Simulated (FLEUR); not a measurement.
## Magnetic state of free FeCo(001) film, 3 layers from several starts

Aim: find out whether free FeCo(001) film, 3 layers carries moments, and which collinear order costs least.

Program: FLEUR MaX-R8.1. Level of theory: LDA (VWN); all-electron FLAPW film, Dirac cores, scalar-relativistic bands. Results are calculated unless marked as measured.

This is a report of a sequence of runs, with most program output left out.

### 1. The structure

The cell holds 3 atoms: 2 Fe and 1 Co. Cell: a = 2.857 Å, b = 2.857 Å, c = 16.857 Å, α = 90.0°, β = 90.0°, γ = 90.0°. Layers at typed spacings, unrelaxed. Vacuum lies along c.

As a file:

```xyz
3
Lattice="2.8570 0.0000 0.0000 0.0000 2.8570 0.0000 0.0000 0.0000 16.8570" Properties=species:S:1:pos:R:3
Fe    0.0000    0.0000    7.0000
Co    1.4285    1.4285    8.4285
Fe    0.0000    0.0000    9.8570
```

### 2. Start 1: ferro +++

The parallel start is the test of whether parallel moments hold.

inpgen writes inp.xml from crystal.txt; cutoffs, mixing, functional, smearing and local orbitals are then set in the file. The k list default-1 (kpts.xml, not shown) is a Γ-centred 10×10×1 mesh; where the ranks do not divide the number of points, some are split in two of half the weight.

inp.xml

```
<?xml version="1.0" encoding="UTF-8" standalone="no"?>
<fleurInput fleurInputVersion="0.39">
   <comment>
      Fe2Co
   </comment>
   <calculationSetup>
      <cutoffs Kmax="3.69" Gmax="11.1" GmaxXC="11.1" numbands="0"/>
      <scfLoop itmax="120" minDistance="0.00002" maxIterBroyd="15" imix="Anderson" alpha="0.03" precondParam="0.0" spinf="2.0" sdNocoIR="T"/>
      <coreElectrons ctail="T" frcor="F" kcrel="1" coretail_lmax="0"/>
      <xcFunctional name="vwn" relativisticCorrections="F"/>
      <magnetism jspins="2"/>
      <soc l_soc="F" theta="0.0" phi="0.0" spav="F"/>
      <expertModes spex="0" secvar="F"/>
      <geometryOptimization l_f="F" forcealpha="1.0" forcemix="BFGS" epsdisp="0.00001" epsforce="0.00001"/>
      <ldaU l_linMix="F" mixParam="0.05" spinf="1.0"/>
   </calculationSetup>
   <cell>
      <bzIntegration valenceElectrons="49.0" mode="hist" fermiSmearingEnergy="0.00183747">
         <kPointListSelection listName="default-1"/>
         <xi:include xmlns:xi="http://www.w3.org/2001/XInclude" href="kpts.xml"> </xi:include>
      </bzIntegration>
      <xi:include xmlns:xi="http://www.w3.org/2001/XInclude" href="sym.xml"> </xi:include>
      <filmLattice scale="1.0" dVac="10.64" dTilda="13.14">
         <bravaisMatrixFilm>
            <row-1>    5.3989475379821998     0.0000000000000000</row-1>
            <row-2>    0.0000000000000000     5.3989475379821998</row-2>
         </bravaisMatrixFilm>
         <vacuumEnergyParameters vacuum="1" spinUp="-.25" spinDown="-.25"/>
      </filmLattice>
   </cell>
   <atomSpecies>
      <species name="Iron (Fe) 2.801" element="Fe" atomicNumber="26">
         <mtSphere radius="2.22" gridPoints="735" logIncrement="0.017"/>
         <atomicCutoffs lmax="8" lnonsphr="6"/>
         <electronConfig flipSpins="F">
            <coreConfig>(1s1/2) (2s1/2) (2p1/2) (2p3/2)</coreConfig>
            <valenceConfig>(3s1/2) (3p1/2) (3p3/2) (4s1/2) (3d3/2) (3d5/2)</valenceConfig>
            <stateOccupation state="(3d3/2)" spinUp="1.4005" spinDown="0.9995"/>
            <stateOccupation state="(3d5/2)" spinUp="3.0" spinDown="0.6"/>
         </electronConfig>
         <energyParameters s="4" p="4" d="3" f="4"/>
         <lo type="SCLO" l="0" n="3" eDeriv="0"/>
         <lo type="SCLO" l="1" n="3" eDeriv="0"/>
      </species>
      <species name="Cobalt (Co2.000" element="Co" atomicNumber="27">
         <mtSphere radius="2.22" gridPoints="735" logIncrement="0.017"/>
         <atomicCutoffs lmax="8" lnonsphr="6"/>
         <electronConfig flipSpins="F">
            <coreConfig>(1s1/2) (2s1/2) (2p1/2) (2p3/2)</coreConfig>
            <valenceConfig>(3s1/2) (3p1/2) (3p3/2) (4s1/2) (3d3/2) (3d5/2)</valenceConfig>
            <stateOccupation state="(3d3/2)" spinUp="1.5" spinDown="1.3"/>
            <stateOccupation state="(3d5/2)" spinUp="3.0" spinDown="1.2"/>
         </electronConfig>
         <energyParameters s="4" p="4" d="3" f="4"/>
         <lo type="SCLO" l="0" n="3" eDeriv="0"/>
         <lo type="SCLO" l="1" n="3" eDeriv="0"/>
      </species>
   </atomSpecies>
   <atomGroups>
      <atomGroup species="Iron (Fe) 2.801">
         <filmPos label="                   1">.0000000000 .0000000000 -2.6994660098</filmPos>
         <filmPos label="                   3">.0000000000 .0000000000 2.6994660098</filmPos>
         <force calculate="T" relaxXYZ="TTT"/>
      </atomGroup>
      <atomGroup species="Cobalt (Co2.000">
         <filmPos label="                   2">1.000/2.000 1.000/2.000 .0000000000</filmPos>
         <force calculate="T" relaxXYZ="TTT"/>
      </atomGroup>
   </atomGroups>
   <output dos="F" band="F" slice="F">
      <bandDOS minEnergy="-.5*Htr" maxEnergy="0.5*Htr" sigma="0.015" storeEVData="T"/>
      <plotting iplot="0" polar="F">
         <plot TwoD="T" vec1="  1.0  0.0  0.0" vec2="  0.0  1.0  0.0" vec3="  0.0  0.0  1.0" zero="  0.0  0.0 -0.5" file="plot"/>
      </plotting>
      <moessbauerParams electricFieldGradient="F" isomerShift="T" coreHyperfine="T" valenceHyperfine="T"/>
   </output>
</fleurInput>
```

crystal.txt

```
Fe2Co
&input film=T cartesian=F /
2.85700000000  0.00000000000  0.00000000000
0.00000000000  2.85700000000  0.00000000000
0.00000000000  0.00000000000  1.00000000000
1.8897261246
1.0 1.0 1.0

3
26 0.00000000000  0.00000000000  -2.69946600981 : 2.801
27 0.50000000000  0.50000000000  0.00000000000 : 2.000
26 0.00000000000  0.00000000000  2.69946600981 : 2.801

&kpt div1=10 div2=10 div3=1 gamma=T /
```

Run with:

```sh
> OMP_NUM_THREADS=1 inpgen -f crystal.txt > inpgen.log  # inp.xml is then edited as shown
> OMP_NUM_THREADS=1 mpirun -n 4 fleur_MPI > fleur.log
```

It took 28 s on 4 MPI ranks of Arm Neoverse V1, shared host; peak memory 0.24 GiB.

Spin moment in the muffin-tin sphere by atom:

```
atom  spin moment in the muffin-tin sphere (μB)
 Fe1                                       2.94
 Co2                                       1.73
 Fe3                                       2.94
```

Numbers from this step:

| Item | Value |
| --- | --- |
| free energy | -107000.8460 eV |
| program's band gap on this mesh (in a metal only a level spacing) | 0.004145 eV |
| magnetization | 7.747 μB |
| final state | ferromagnetic |

After 33 cycles the largest moment stands at 2.94 μB.

### 3. Start 2: ferri ++-

Another pattern of signs weighs the neighbour shells otherwise.

inp.xml: that of step 2 with these lines changed.

```diff
@@ -28,2 +28,3 @@
          <vacuumEnergyParameters vacuum="1" spinUp="-.25" spinDown="-.25"/>
+         <vacuumEnergyParameters vacuum="2" spinUp="-.25" spinDown="-.25"/>
       </filmLattice>
@@ -57,2 +58,15 @@
       </species>
+      <species name="Iron (Fe) -2.801" element="Fe" atomicNumber="26">
+         <mtSphere radius="2.22" gridPoints="735" logIncrement="0.017"/>
+         <atomicCutoffs lmax="8" lnonsphr="6"/>
+         <electronConfig flipSpins="F">
+            <coreConfig>(1s1/2) (2s1/2) (2p1/2) (2p3/2)</coreConfig>
+            <valenceConfig>(3s1/2) (3p1/2) (3p3/2) (4s1/2) (3d3/2) (3d5/2)</valenceConfig>
+            <stateOccupation state="(3d3/2)" spinUp="0.9995" spinDown="1.4005"/>
+            <stateOccupation state="(3d5/2)" spinUp="0.6" spinDown="3.0"/>
+         </electronConfig>
+         <energyParameters s="4" p="4" d="3" f="4"/>
+         <lo type="SCLO" l="0" n="3" eDeriv="0"/>
+         <lo type="SCLO" l="1" n="3" eDeriv="0"/>
+      </species>
    </atomSpecies>
@@ -61,3 +75,2 @@
          <filmPos label="                   1">.0000000000 .0000000000 -2.6994660098</filmPos>
-         <filmPos label="                   3">.0000000000 .0000000000 2.6994660098</filmPos>
          <force calculate="T" relaxXYZ="TTT"/>
@@ -66,2 +79,6 @@
          <filmPos label="                   2">1.000/2.000 1.000/2.000 .0000000000</filmPos>
+         <force calculate="T" relaxXYZ="TTT"/>
+      </atomGroup>
+      <atomGroup species="Iron (Fe) -2.801">
+         <filmPos label="                   3">.0000000000 .0000000000 2.6994660098</filmPos>
          <force calculate="T" relaxXYZ="TTT"/>
```

crystal.txt: that of step 2 with these lines changed.

```diff
@@ -11,3 +11,3 @@
 27 0.50000000000  0.50000000000  0.00000000000 : 2.000
-26 0.00000000000  0.00000000000  2.69946600981 : 2.801
+26 0.00000000000  0.00000000000  2.69946600981 : -2.801
```

Wall time 99 s (4 MPI ranks); peak memory 0.28 GiB; 6.6 min of CPU time.

Spin moment in the muffin-tin sphere by atom:

```
atom  spin moment in the muffin-tin sphere (μB)
 Fe1                                       3.00
 Co2                                       0.40
 Fe3                                      -3.01
```

Numbers from this step:

```
free energy                                                       : -107000.3645 eV
program's band gap on this mesh (in a metal only a level spacing) : 0.005359 eV
magnetization                                                     : 0.358 μB
final state                                                       : ferrimagnetic
```

It lies 160 meV a seeded atom over the first start, and its largest moment is 3.01 μB against 2.94 μB.

### 4. Run 3 (no spin polarisation)

Without spin polarisation no moment can form, so the difference from the other runs is what forming moments gains.

inp.xml

```
<?xml version="1.0" encoding="UTF-8" standalone="no"?>
<fleurInput fleurInputVersion="0.39">
   <comment>
      Fe2Co
   </comment>
   <calculationSetup>
      <cutoffs Kmax="3.69" Gmax="11.1" GmaxXC="11.1" numbands="0"/>
      <scfLoop itmax="120" minDistance="0.00002" maxIterBroyd="15" imix="Anderson" alpha="0.03" precondParam="0.0" spinf="2.0" sdNocoIR="T"/>
      <coreElectrons ctail="T" frcor="F" kcrel="1" coretail_lmax="0"/>
      <xcFunctional name="vwn" relativisticCorrections="F"/>
      <magnetism jspins="1"/>
      <soc l_soc="F" theta="0.0" phi="0.0" spav="F"/>
      <expertModes spex="0" secvar="F"/>
      <geometryOptimization l_f="F" forcealpha="1.0" forcemix="BFGS" epsdisp="0.00001" epsforce="0.00001"/>
      <ldaU l_linMix="F" mixParam="0.05" spinf="1.0"/>
   </calculationSetup>
   <cell>
      <bzIntegration valenceElectrons="49.0" mode="hist" fermiSmearingEnergy="0.00183747">
         <kPointListSelection listName="default-1"/>
         <xi:include xmlns:xi="http://www.w3.org/2001/XInclude" href="kpts.xml"> </xi:include>
      </bzIntegration>
      <xi:include xmlns:xi="http://www.w3.org/2001/XInclude" href="sym.xml"> </xi:include>
      <filmLattice scale="1.0" dVac="10.64" dTilda="13.14">
         <bravaisMatrixFilm>
            <row-1>    5.3989475379821998     0.0000000000000000</row-1>
            <row-2>    0.0000000000000000     5.3989475379821998</row-2>
         </bravaisMatrixFilm>
         <vacuumEnergyParameters vacuum="1" spinUp="-.25" spinDown="-.25"/>
      </filmLattice>
   </cell>
   <atomSpecies>
      <species name="Iron (Fe)" element="Fe" atomicNumber="26">
         <mtSphere radius="2.22" gridPoints="735" logIncrement="0.017"/>
         <atomicCutoffs lmax="8" lnonsphr="6"/>
         <electronConfig flipSpins="F">
            <coreConfig>(1s1/2) (2s1/2) (2p1/2) (2p3/2)</coreConfig>
            <valenceConfig>(3s1/2) (3p1/2) (3p3/2) (4s1/2) (3d3/2) (3d5/2)</valenceConfig>
            <stateOccupation state="(3d3/2)" spinUp="1.200000" spinDown="1.200000"/>
            <stateOccupation state="(3d5/2)" spinUp="1.800000" spinDown="1.800000"/>
         </electronConfig>
         <energyParameters s="4" p="4" d="3" f="4"/>
         <lo type="SCLO" l="0" n="3" eDeriv="0"/>
         <lo type="SCLO" l="1" n="3" eDeriv="0"/>
      </species>
      <species name="Cobalt (Co)" element="Co" atomicNumber="27">
         <mtSphere radius="2.22" gridPoints="735" logIncrement="0.017"/>
         <atomicCutoffs lmax="8" lnonsphr="6"/>
         <electronConfig flipSpins="F">
            <coreConfig>(1s1/2) (2s1/2) (2p1/2) (2p3/2)</coreConfig>
            <valenceConfig>(3s1/2) (3p1/2) (3p3/2) (4s1/2) (3d3/2) (3d5/2)</valenceConfig>
            <stateOccupation state="(3d3/2)" spinUp="1.400000" spinDown="1.400000"/>
            <stateOccupation state="(3d5/2)" spinUp="2.100000" spinDown="2.100000"/>
         </electronConfig>
         <energyParameters s="4" p="4" d="3" f="4"/>
         <lo type="SCLO" l="0" n="3" eDeriv="0"/>
         <lo type="SCLO" l="1" n="3" eDeriv="0"/>
      </species>
   </atomSpecies>
   <atomGroups>
      <atomGroup species="Iron (Fe)">
         <filmPos label="                   1">.0000000000 .0000000000 -2.6994660098</filmPos>
         <filmPos label="                   3">.0000000000 .0000000000 2.6994660098</filmPos>
         <force calculate="T" relaxXYZ="TTT"/>
      </atomGroup>
      <atomGroup species="Cobalt (Co)">
         <filmPos label="                   2">1.000/2.000 1.000/2.000 .0000000000</filmPos>
         <force calculate="T" relaxXYZ="TTT"/>
      </atomGroup>
   </atomGroups>
   <output dos="F" band="F" slice="F">
      <bandDOS minEnergy="-.5*Htr" maxEnergy="0.5*Htr" sigma="0.015" storeEVData="T"/>
      <plotting iplot="0" polar="F">
         <plot TwoD="T" vec1="  1.0  0.0  0.0" vec2="  0.0  1.0  0.0" vec3="  0.0  0.0  1.0" zero="  0.0  0.0 -0.5" file="plot"/>
      </plotting>
      <moessbauerParams electricFieldGradient="F" isomerShift="T" coreHyperfine="T" valenceHyperfine="T"/>
   </output>
</fleurInput>
```

crystal.txt

```
Fe2Co
&input film=T cartesian=F /
2.85700000000  0.00000000000  0.00000000000
0.00000000000  2.85700000000  0.00000000000
0.00000000000  0.00000000000  1.00000000000
1.8897261246
1.0 1.0 1.0

3
26 0.00000000000  0.00000000000  -2.69946600981
27 0.50000000000  0.50000000000  0.00000000000
26 0.00000000000  0.00000000000  2.69946600981

&kpt div1=10 div2=10 div3=1 gamma=T /
```

It took 16 s on 4 MPI ranks; peak memory 0.2 GiB; 65 s of CPU time.

Numbers from this step:

- free energy: -106998.8158 eV
- program's band gap on this mesh (in a metal only a level spacing): 0.003005 eV
- final state: non-magnetic (no spin polarisation)

It lies 677 meV a seeded atom over the first start.

### 5. Ranking

Free energies are divided by the number of seeded atoms.

Orders:

```
               start    final state  typed order kept  energy over the lowest (meV a seeded atom)  largest sphere moment (μB)  net moment (μB a primitive cell)  mesh matched  CPU time (s)
           ferro +++  ferromagnetic               yes                                           0                       2.935                             7.747           yes         113.5
           ferri ++-  ferrimagnetic               yes                                       160.5                       3.011                             0.358           yes         394.3
no spin polarisation   non-magnetic                 -                                       676.7                           0                                 0           yes         64.51
```

### 6. Spin–orbit coupling, moments along z

Spin–orbit coupling ties the spins to the lattice and lets orbital moments form.

A new self-consistent run of the start ferro +++, with the moments along z.

inp.xml: that of step 2 with these lines changed.

```diff
@@ -6,3 +6,3 @@
    <calculationSetup>
-      <cutoffs Kmax="3.69" Gmax="11.1" GmaxXC="11.1" numbands="0"/>
+      <cutoffs Kmax="3.69" Gmax="11.1" GmaxXC="11.1" numbands="109"/>
       <scfLoop itmax="120" minDistance="0.00002" maxIterBroyd="15" imix="Anderson" alpha="0.03" precondParam="0.0" spinf="2.0" sdNocoIR="T"/>
@@ -11,3 +11,3 @@
       <magnetism jspins="2"/>
-      <soc l_soc="F" theta="0.0" phi="0.0" spav="F"/>
+      <soc l_soc="T" theta="0.0" phi="0.0" spav="F"/>
       <expertModes spex="0" secvar="F"/>
```

crystal.txt: that of step 2 with these lines changed.

```diff
@@ -13,2 +13,3 @@
 
+&soc 0.0000000 0.0000000 /
 &kpt div1=10 div2=10 div3=1 gamma=T /
```

Wall time 78 s (4 MPI ranks); peak memory 0.36 GiB; 5.2 min of CPU time.

Spin moment in the muffin-tin sphere by atom:

```
atom  spin moment in the muffin-tin sphere (μB)
 Fe1                                       2.93
 Co2                                       1.72
 Fe3                                       2.93
```

Numbers from this step:

- free energy: -107000.9002 eV
- program's band gap on this mesh (in a metal only a level spacing): 0 eV
- magnetization: 7.736 μB
- final state: ferromagnetic
- orbital moment along the spin: 0.1149 μB

Orbital moment in the sphere, along the spin axis by atom:

```
atom  orbital moment in the sphere, along the spin axis (μB)
 Fe1                                                   0.115
 Co2                                                   0.078
 Fe3                                                   0.115
```

Fields along z, the direction of positive moments; semicore shells count as valence. Hyperfine fields at the nuclei:

```
atom  core contact (T)  valence contact (T)  dipolar (T)  orbital (T)  sum (T)  density at the nucleus (e/bohr³)
 Fe1            -67.48                51.27         1.76        6.805   -7.648                             15067
 Co2            -47.05                20.32       -2.778        5.688   -23.82                             17204
 Fe3            -67.48                51.27         1.76        6.805   -7.648                             15067
```

### 7. What came out

```json
{
  "lowest state found": "ferromagnetic (typed ferro +++)",
  "largest site spin moment": "2.94 μB",
  "next finished state": "ferrimagnetic, 160 meV a seeded atom higher",
  "energy gained by spin polarisation": "677 meV a seeded atom",
  "hyperfine field at Fe1, along its moment": "-7.65 T",
  "orbital moment on the atom of largest spin, along its spin (spin–orbit run)": "0.115 μB"
}
```

**Reading.** The lowest state found is ferromagnetic, reached from the start ferro +++, with moments up to 2.94 μB. The next finished state costs 160 meV a seeded atom. Forming the largest moments gains far more than ordering them, so they should outlast the ordering temperature. At Fe1 the core shells give -67.5 T and the valence and semicore s states 51.3 T along the moment, -5.53 T per μB together; orbital and dipolar parts add 8.6 T. Semilocal functionals tend to give too weak a core polarisation. The orbital moment is parallel to the spin. This is the lowest of 3 finished starts, no proof of the ground state.

[Logs and program files are shortened in this print: banners, set-up blocks, solver, clock and traceback lines can be left out without a mark of their own.]

[Logs are printed without paths, hosts, clocks, repeated set-up lines and the standing remarks that a program may print on its own settings, such as how far it seeks lower states.]

[Hosts, paths, dates, database ids (printed as entryN), source tags and the programs' standing remarks are cut or masked in the printed files.]

[Where a cell is said to come from a database of computed structures, the database is the Materials Project.]
